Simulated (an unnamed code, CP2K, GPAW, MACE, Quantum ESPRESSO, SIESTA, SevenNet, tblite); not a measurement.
## Random packing of Ge3N4 (70 atoms) in CP2K

Wanted: CP2K inputs and outputs for random packing of Ge3N4 (70 atoms), checked against a plane-wave reference.

Program: CP2K 2026.2. Level of theory: the method is named at each step. Results are calculated unless marked as measured.

## 1. The structure

The cell holds 70 atoms: 30 Ge and 40 N. Its edges and angles: a = 9.946 Å, b = 9.946 Å, c = 9.946 Å, α = 90.0°, β = 90.0°, γ = 90.0°. 70 atoms (30 Ge, 40 N) packed at random in a cube at 4.62 g/cm³ and pushed apart as soft spheres, cations and anions kept from their own kind; a start for melting by ab initio MD, not an equilibrated structure. Then every atom was moved at random, 0.02 Å r.m.s. a Cartesian component.

The yardstick, on the same geometry:

| Property | Result |
| --- | --- |
| method | Kohn-Sham DFT, PBE, PAW, plane waves (unnamed code); cutoff 420 eV, Γ point, fermi-dirac smearing of 0.05 eV; PAW set soft_2 |
| r.m.s. force component | 1.148 eV/Å |
| longest force | 3.763 eV/Å |
| pressure | -5.514 GPa |
| SCF cycles | 13 |
| time | 11 s on 4 threads of Intel Xeon Platinum 8375C at 2.90GHz (Ice Lake), shared host |
| CPU time | 36 s |

## 2. PBE, DZVP-MOLOPT-SR, 600/50 Ry, diagonalisation

Method: Kohn-Sham DFT, PBE, GTH-PBE pseudopotentials, Gaussian and plane waves, DZVP-MOLOPT-SR-GTH, diagonalisation.

Contents of input.inp:

```
&GLOBAL
  PROJECT cell
  RUN_TYPE ENERGY_FORCE
  PRINT_LEVEL LOW
&END GLOBAL
&FORCE_EVAL
  METHOD QS
  STRESS_TENSOR ANALYTICAL
  &DFT
    BASIS_SET_FILE_NAME BASIS_MOLOPT
    POTENTIAL_FILE_NAME GTH_POTENTIALS
    &MGRID
      CUTOFF 600
      REL_CUTOFF 50
      NGRIDS 5
    &END MGRID
    &QS
      EPS_DEFAULT 1.0E-12
    &END QS
    &SCF
      SCF_GUESS ATOMIC
      EPS_SCF 5.0E-06
      MAX_SCF 200
      ADDED_MOS 14
      &DIAGONALIZATION
        ALGORITHM STANDARD
      &END DIAGONALIZATION
      &SMEAR ON
        METHOD FERMI_DIRAC
        ELECTRONIC_TEMPERATURE [K] 580
      &END SMEAR
      &MIXING
        METHOD BROYDEN_MIXING
        ALPHA 0.3
        NBROYDEN 12
      &END MIXING
      &PRINT
        &RESTART OFF
        &END RESTART
      &END PRINT
    &END SCF
    &XC
      &XC_FUNCTIONAL PBE
      &END XC_FUNCTIONAL
    &END XC
    &PRINT
      &MULLIKEN ON
      &END MULLIKEN
      &HIRSHFELD ON
        SHAPE_FUNCTION DENSITY
      &END HIRSHFELD
      &MO ON
        EIGENVALUES T
        OCCUPATION_NUMBERS T
        MO_INDEX_RANGE 149 172
        &EACH
          QS_SCF 0
        &END EACH
        ADD_LAST NUMERIC
      &END MO
    &END PRINT
  &END DFT
  &SUBSYS
    &CELL
      A 9.94600 0.00000 0.00000
      B 0.00000 9.94600 0.00000
      C 0.00000 0.00000 9.94600
    &END CELL
    &COORD
      SCALED
      Ge 0.42489 0.01424 0.64456
      Ge 0.24427 0.56144 0.90004
      Ge 0.43979 0.86039 0.31437
      Ge 0.28480 0.29312 0.84952
      Ge 0.01692 0.07388 0.83372
      Ge 0.84133 0.09992 0.04880
      Ge 0.74864 0.20700 0.48297
      Ge 0.92639 0.40541 0.22805
      Ge 0.68894 0.75082 0.46255
      Ge 0.18097 0.34450 0.60456
      Ge 0.63138 0.58321 0.81266
      Ge 0.85893 0.63089 0.63518
      Ge 0.87403 0.93005 0.30083
      Ge 0.12853 0.64560 0.15968
      Ge 0.91534 0.27409 0.68154
      Ge 0.76230 0.47639 0.03097
      Ge 0.64800 0.15116 0.22631
      Ge 0.57556 0.40555 0.54868
      Ge 0.15644 0.09593 0.13949
      Ge 0.75836 0.79073 0.07560
      Ge 0.39364 0.75727 0.78941
      Ge 0.66369 0.14704 0.84873
      Ge 0.64219 0.87349 0.73315
      Ge 0.44929 0.58794 0.08914
      Ge 0.38004 0.35637 0.24272
      Ge 0.20083 0.85727 0.62591
      Ge 0.27063 0.00351 0.89887
      Ge 0.00269 0.19479 0.38674
      Ge 0.45471 0.59048 0.36768
      Ge 0.49302 0.85649 0.04788
      N 0.36100 0.97114 0.18962
      N 0.87031 0.10542 0.23255
      N 0.73305 0.74881 0.83091
      N 0.26791 0.69412 0.27998
      N 0.93805 0.73876 0.95647
      N 0.25878 0.10648 0.48780
      N 0.15230 0.85603 0.86259
      N 0.14921 0.96981 0.32675
      N 0.82064 0.98974 0.72446
      N 0.39046 0.40784 0.50907
      N 0.22790 0.28018 0.32828
      N 0.48813 0.16051 0.90588
      N 0.95470 0.05775 0.52347
      N 0.58581 0.40464 0.14234
      N 0.62952 0.25075 0.67086
      N 0.01516 0.82177 0.63580
      N 0.40626 0.52249 0.80320
      N 0.74066 0.38014 0.84082
      N 0.82516 0.66560 0.20315
      N 0.61953 0.63925 0.01989
      N 0.35600 0.27397 0.07665
      N 0.43304 0.93796 0.83958
      N 0.72466 0.94411 0.48084
      N 0.24004 0.14897 0.72535
      N 0.31543 0.74361 0.04535
      N 0.77230 0.94238 0.96491
[... 10 atom lines left out ...]
      N 0.76738 0.30153 0.31353
      N 0.15261 0.54799 0.67004
      N 0.03434 0.21511 0.02536
      N 0.64156 0.96651 0.25171
    &END COORD
    &KIND Ge
      BASIS_SET DZVP-MOLOPT-SR-GTH-q4
      POTENTIAL GTH-PBE-q4
    &END KIND
    &KIND N
      BASIS_SET DZVP-MOLOPT-SR-GTH-q5
      POTENTIAL GTH-PBE-q5
    &END KIND
  &END SUBSYS
  &PRINT
    &FORCES ON
    &END FORCES
    &STRESS_TENSOR ON
    &END STRESS_TENSOR
  &END PRINT
&END FORCE_EVAL
```

Command:

```bash
$ OMP_NUM_THREADS=1 mpirun -np 4 cp2k.psmp -i input.inp > output.txt
```

Numbers of over 12 decimals in the logs are rounded to 6 here.

The program printed:

```text
CP2K| version string:                                       CP2K version 2026.2
 CP2K| Input file name                                                 input.inp
 GLOBAL| Basis set file name                                        BASIS_MOLOPT
 GLOBAL| Potential file name                                      GTH_POTENTIALS
 GLOBAL| Run type                                                   ENERGY_FORCE
 GLOBAL| Total number of message passing processes                             4
 GLOBAL| Number of threads for this process                                    1
 TOTAL NUMBERS AND MAXIMUM NUMBERS
  Total number of            - Atomic kinds:                                   2
                             - Atoms:                                         70
                             - Shell sets:                                    70
                             - Shells:                                       350
                             - Primitive Cartesian functions:                320
                             - Cartesian basis functions:                    980
                             - Spherical basis functions:                    910
  Maximum angular momentum of- Orbital basis functions:                        2
                             - Local part of the GTH pseudopotential:          2
                             - Non-local part of the GTH pseudopotential:      4
 SCF PARAMETERS         Density guess:                                    ATOMIC
                        max_scf:                                             200
                        eps_scf:                                        5.00E-06
                        added MOs                                        14    0
                        Mixing method:                            BROYDEN_MIXING
                                                charge density mixing in g-space
                        Smear method:                                FERMI_DIRAC
                        Electronic temperature [K]:                        580.0
                        Electronic temperature [a.u.]:                  1.84E-03
                        Accuracy threshold:                             1.00E-10
 Extrapolation method: initial_guess
 Number of electrons:                                                        320
 Number of occupied orbitals:                                                160
 Number of molecular orbitals:                                               174
 Number of orbital functions:                                                910
 Number of independent orbital functions:                                    910
 SCF WAVEFUNCTION OPTIMIZATION
  Step     Update method      Convergence         Total energy    Change
 *** the last MO => Add more MOs for proper smearing.                   ***
     1 NoMix/Diag. 0.30E+00     0.99835495      -513.3564677998 -5.13E+02
 *** the last MO => Add more MOs for proper smearing.                   ***
     2 Broy./Diag. 0.30E+00     1.18239817      -480.4867564698  3.29E+01
 *** the last MO => Add more MOs for proper smearing.                   ***
     3 Broy./Diag. 0.30E+00     1.45524062      -517.5037914333 -3.70E+01
[...]
4 Broy./Diag. 0.30E+00     0.87413244      -515.7015173465  1.80E+00
[...]
*** the last MO => Add more MOs for proper smearing.                   ***
    33 Broy./Diag. 0.30E+00     0.00000679      -511.3443108854 -8.43E-06
 *** the last MO => Add more MOs for proper smearing.                   ***
    34 Broy./Diag. 0.30E+00     0.00000337      -511.3443175151 -6.63E-06
  *** SCF run converged in    34 steps ***
  Electronic density on regular grids:       -320.0000000000        0.0000000000
  Core density on regular grids:              319.9999999995       -0.0000000005
  Total charge density on r-space grids:       -0.0000000005
  Total charge density g-space grids:          -0.0000000005
  Overlap energy of the core charge distribution:               1.21585e-06
  Self energy of the core charge distribution:              -1244.775680
  Core Hamiltonian energy:                                    335.954419
  Hartree energy:                                             528.638874
  Exchange-correlation energy:                               -131.148527
  Electronic entropic energy:                                  -0.013406
  Fermi energy:                                                 0.163863
  Total energy:                                              -511.344318
  Total energy (extrapolated to T->0):                       -511.337615
 MO| EIGENVALUES AND OCCUPATION NUMBERS
 MO|
 MO|  Index      Eigenvalue [a.u.]        Eigenvalue [eV]             Occupation
 MO|    149               0.144685               3.937071               1.999942
 MO|    150               0.146422               3.984339               1.999850
 MO|    151               0.148516               4.041320               1.999530
[...]
MO|    171               0.181858               4.948608               0.000111
 MO|    172               0.183090               4.982127               0.000057
 MO| Sum:                                                             320.000000
 MO| E(Fermi):            0.163863 a.u.          4.458929 eV
 !-----------------------------------------------------------------------------!
                     Mulliken Population Analysis
 #  Atom  Element  Kind  Atomic population                           Net charge
       1     Ge       1          3.388240                              0.611760
       2     Ge       1          3.500215                              0.499785
       3     Ge       1          3.240048                              0.759952
[...]
69     N        2          5.455055                             -0.455055
      70     N        2          5.520268                             -0.520268
 # Total charge                            320.000000                 -0.000000
 !-----------------------------------------------------------------------------!
 !-----------------------------------------------------------------------------!
                           Hirshfeld Charges
  #Atom  Element  Kind  Ref Charge     Population                    Net charge
      1       Ge     1       4.000          3.724                         0.276
      2       Ge     1       4.000          3.781                         0.219
      3       Ge     1       4.000          3.682                         0.318
[...]
69       N      2       5.000          5.209                        -0.209
     70       N      2       5.000          5.223                        -0.223
  Total Charge                                                           -0.000
 !-----------------------------------------------------------------------------!
 ENERGY| Total FORCE_EVAL ( QS ) energy [hartree]           -511.344317
 FORCES| Atomic forces [hartree/bohr]
 FORCES|   Atom     x               y               z               |f|
 FORCES|      1 -9.80078288E-03  4.48124777E-02 -4.35080690E-02   6.32231411E-02
 FORCES|      2 -3.85163967E-02 -1.41983433E-02 -1.27576218E-02   4.29867733E-02
 FORCES|      3 -1.64754808E-03  1.59317801E-02  1.93700971E-02   2.51343728E-02
[...]
FORCES|     69 -2.43552517E-02 -1.85664844E-02 -2.36213139E-02   3.86763377E-02
 FORCES|     70  1.66660872E-02 -5.75301639E-02  6.74006193E-03   6.02735983E-02
 FORCES| Sum    -1.52667292E-04 -3.89431640E-04  2.72740726E-05
 FORCES| Total atomic force                                       4.19175595E-04
 STRESS| Analytical stress tensor [bar]
 STRESS|                        x                   y                   z
 STRESS|      x       -4.99927253732E+04  -9.27865025228E+03   5.29457118836E+03
 STRESS|      y       -9.27865025228E+03  -4.19258723586E+04  -6.24782129082E+03
 STRESS|      z        5.29457118836E+03  -6.24782129082E+03  -2.55819436875E+04
 STRESS| 1/3 Trace                                            -3.91668471398E+04
```

Banners, paths, timers and routine set-up lines are dropped from the logs unmarked, and long logs keep their key lines alone; longer cuts are marked.

Numbers from this run, and their distance from the reference:

```yaml
r_m_s_force_component: 1.167 eV/Å
r_m_s_difference_of_force_components: 76.45 meV/Å
longest_difference_of_force_vectors: 250.5 meV/Å
force_difference_over_r_m_s_force: 6.658 %
slope_of_forces_against_the_reference_s: 1.015
correlation_of_force_components: 0.998
pressure: -3.917 GPa
pressure_difference: 1.597 GPa
```

Length of the force difference by element (eV/Å):

```
element  atoms  mean  most
     Ge     30  0.13  0.25
      N     40  0.12  0.23
```

The surroundings of N45, picked at random, nearest first, numbered as they follow in the input and with coordinates relative to it.

```
atom      x      y      z  distance (Å)  Hirshfeld charge (e)     Fx     Fy  Fz (eV/Å)
 N45   0.00   0.00   0.00          0.00                 -0.22   0.30  -0.13      -1.33
Ge18  -0.54   1.54  -1.22          2.03                  0.23  -1.10  -0.63       1.02
Ge22   0.34  -1.03   1.77          2.08                  0.25   0.46   1.38      -0.81
 Ge7   1.18  -0.44  -1.87          2.26                  0.26  -0.59  -1.26       1.61
 N48   1.11   1.29   1.69          2.39                 -0.20  -0.32   1.19       0.84
Ge15   2.84   0.23   0.11          2.85                  0.19   0.33   1.60       1.62
 N42  -1.41  -0.90   2.34          2.87                 -0.23  -1.53   0.31       0.45
 Ge1  -2.04  -2.35  -0.26          3.12                  0.28  -0.50   2.30      -2.24
 N39   1.90  -2.60   0.53          3.26                 -0.13  -1.82   0.81       0.36
 N40  -2.38   1.56  -1.61          3.27                 -0.24   0.67   0.03      -0.68
```

Forces lie 6.7 % from the reference's.

## 3. PBE, SZV-MOLOPT-SR, 600/50 Ry, diagonalisation

Method: Kohn-Sham DFT, PBE, GTH-PBE pseudopotentials, Gaussian and plane waves, SZV-MOLOPT-SR-GTH, diagonalisation.

Edit input.inp of step 2 so:

```diff
@@ -69,7 +69,30 @@
     &COORD
-      SCALED
-[... 70 atom lines left out: the same atoms as in the first run ...]
+      Ge 4.22596 0.14163 6.41079
+      Ge 2.42951 5.58408 8.95180
+      Ge 4.37415 8.55744 3.12672
+      Ge 2.83262 2.91537 8.44933
+      Ge 0.16829 0.73481 8.29218
+      Ge 8.36787 0.99380 0.48536
+      Ge 7.44597 2.05882 4.80362
+      Ge 9.21387 4.03221 2.26819
+      Ge 6.85220 7.46766 4.60052
+      Ge 1.79993 3.42640 6.01295
+      Ge 6.27971 5.80061 8.08272
+      Ge 8.54292 6.27483 6.31750
+      Ge 8.69310 9.25028 2.99206
+      Ge 1.27836 6.42114 1.58818
+      Ge 9.10397 2.72610 6.77860
+      Ge 7.58184 4.73817 0.30803
+      Ge 6.44501 1.50344 2.25088
+      Ge 5.72452 4.03360 5.45717
+      Ge 1.55595 0.95412 1.38737
+      Ge 7.54265 7.86460 0.75192
+[... 46 atom lines left out ...]
+      N 7.63236 2.99902 3.11837
+      N 1.51786 5.45031 6.66422
+      N 0.34155 2.13948 0.25223
+      N 6.38096 9.61291 2.50351
     &END COORD
     &KIND Ge
-      BASIS_SET DZVP-MOLOPT-SR-GTH-q4
+      BASIS_SET SZV-MOLOPT-SR-GTH-q4
       POTENTIAL GTH-PBE-q4
@@ -77,3 +100,3 @@
     &KIND N
-      BASIS_SET DZVP-MOLOPT-SR-GTH-q5
+      BASIS_SET SZV-MOLOPT-SR-GTH-q5
       POTENTIAL GTH-PBE-q5
```

Command:

```bash
$ OMP_NUM_THREADS=2 cp2k.psmp -i input.inp > output.txt
```

The program printed:

```text
CP2K| version string:                                       CP2K version 2026.2
 CP2K| Input file name                                                 input.inp
 GLOBAL| Basis set file name                                        BASIS_MOLOPT
 GLOBAL| Potential file name                                      GTH_POTENTIALS
 GLOBAL| Run type                                                   ENERGY_FORCE
 GLOBAL| Total number of message passing processes                             1
 GLOBAL| Number of threads for this process                                    2
 TOTAL NUMBERS AND MAXIMUM NUMBERS
  Total number of            - Atomic kinds:                                   2
                             - Atoms:                                         70
[... lines left out ...]
                        Smear method:                                FERMI_DIRAC
[... lines left out ...]
 Number of electrons:                                                        320
[... lines left out ...]
  Step     Update method    Convergence         Total energy    Change
[... lines left out ...]
  *** SCF run converged in    41 steps ***
[... lines left out ...]
  Fermi energy:                                                 0.223316
  Total energy:                                              -507.942665
  Total energy (extrapolated to T->0):                       -507.935808
[... lines left out ...]
 MO| E(Fermi):            0.223316 a.u.          6.076735 eV
[... lines left out ...]
 !-----------------------------------------------------------------------------!
 !-----------------------------------------------------------------------------!
                           Hirshfeld Charges
  #Atom  Element  Kind  Ref Charge     Population                    Net charge
      1       Ge     1       4.000          3.734                         0.266
      2       Ge     1       4.000          3.800                         0.200
      3       Ge     1       4.000          3.663                         0.337
[...]
69       N      2       5.000          5.184                        -0.184
     70       N      2       5.000          5.219                        -0.219
  Total Charge                                                           -0.000
 !-----------------------------------------------------------------------------!
 ENERGY| Total FORCE_EVAL ( QS ) energy [hartree]           -507.942654
 FORCES| Atomic forces [hartree/bohr]
 FORCES|   Atom     x               y               z               |f|
 FORCES|      1 -6.48313505E-03  5.07104991E-02 -5.50973066E-02   7.51618184E-02
 FORCES|      2 -4.88533477E-02 -1.53127623E-02 -5.88192114E-03   5.15337488E-02
 FORCES|      3  1.00493515E-02  2.60675712E-03  2.37266777E-02   2.58986464E-02
[...]
FORCES|     69 -3.60885051E-02 -7.12057535E-03 -3.74444344E-02   5.24896986E-02
 FORCES|     70  1.93741984E-02 -7.27748752E-02  1.75079558E-02   7.73179833E-02
 FORCES| Sum    -3.58779109E-05 -3.41244402E-04  2.36284113E-04
 FORCES| Total atomic force                                       4.16611508E-04
 STRESS| Analytical stress tensor [bar]
 STRESS|                        x                   y                   z
 STRESS|      x        1.64736305120E+04  -8.36177207010E+03   2.74590958280E+02
 STRESS|      y       -8.36177207010E+03   4.29499977062E+04  -1.12805497423E+04
 STRESS|      z        2.74590958280E+02  -1.12805497423E+04   4.46914393732E+04
 STRESS| 1/3 Trace                                             3.47050225305E+04
```

Numbers from this run, and their distance from the reference:

| Item | Value |
| --- | --- |
| r.m.s. force component | 1.428 eV/Å |
| r.m.s. difference of force components | 564.5 meV/Å |
| longest difference of force vectors | 1841 meV/Å |
| force difference over r.m.s. force | 49.16 % |
| slope of forces against the reference's | 1.153 |
| correlation of force components | 0.9268 |
| pressure | 3.47 GPa |
| pressure difference | 8.984 GPa |

This is a coarse setting, run to see what it loses.

Against the first run (6.7 %), the force difference from the reference is 49 %, with 280 basis functions against 910: the smaller basis costs accuracy.

[end of part 1 of 2]

[Also dropped from logs without a mark: logging warnings of Python, and SIESTA's first energy breakdown and zero terms.]

[Logs are printed without paths, hosts, clocks, repeated set-up lines and the standing remarks that a program may print on its own settings, such as how far it seeks lower states.]

[Hosts, paths, dates, database ids (printed as entryN), source tags and the programs' standing remarks are cut or masked in the printed files.]

[This study's Quantum ESPRESSO runs used version 7.5.]
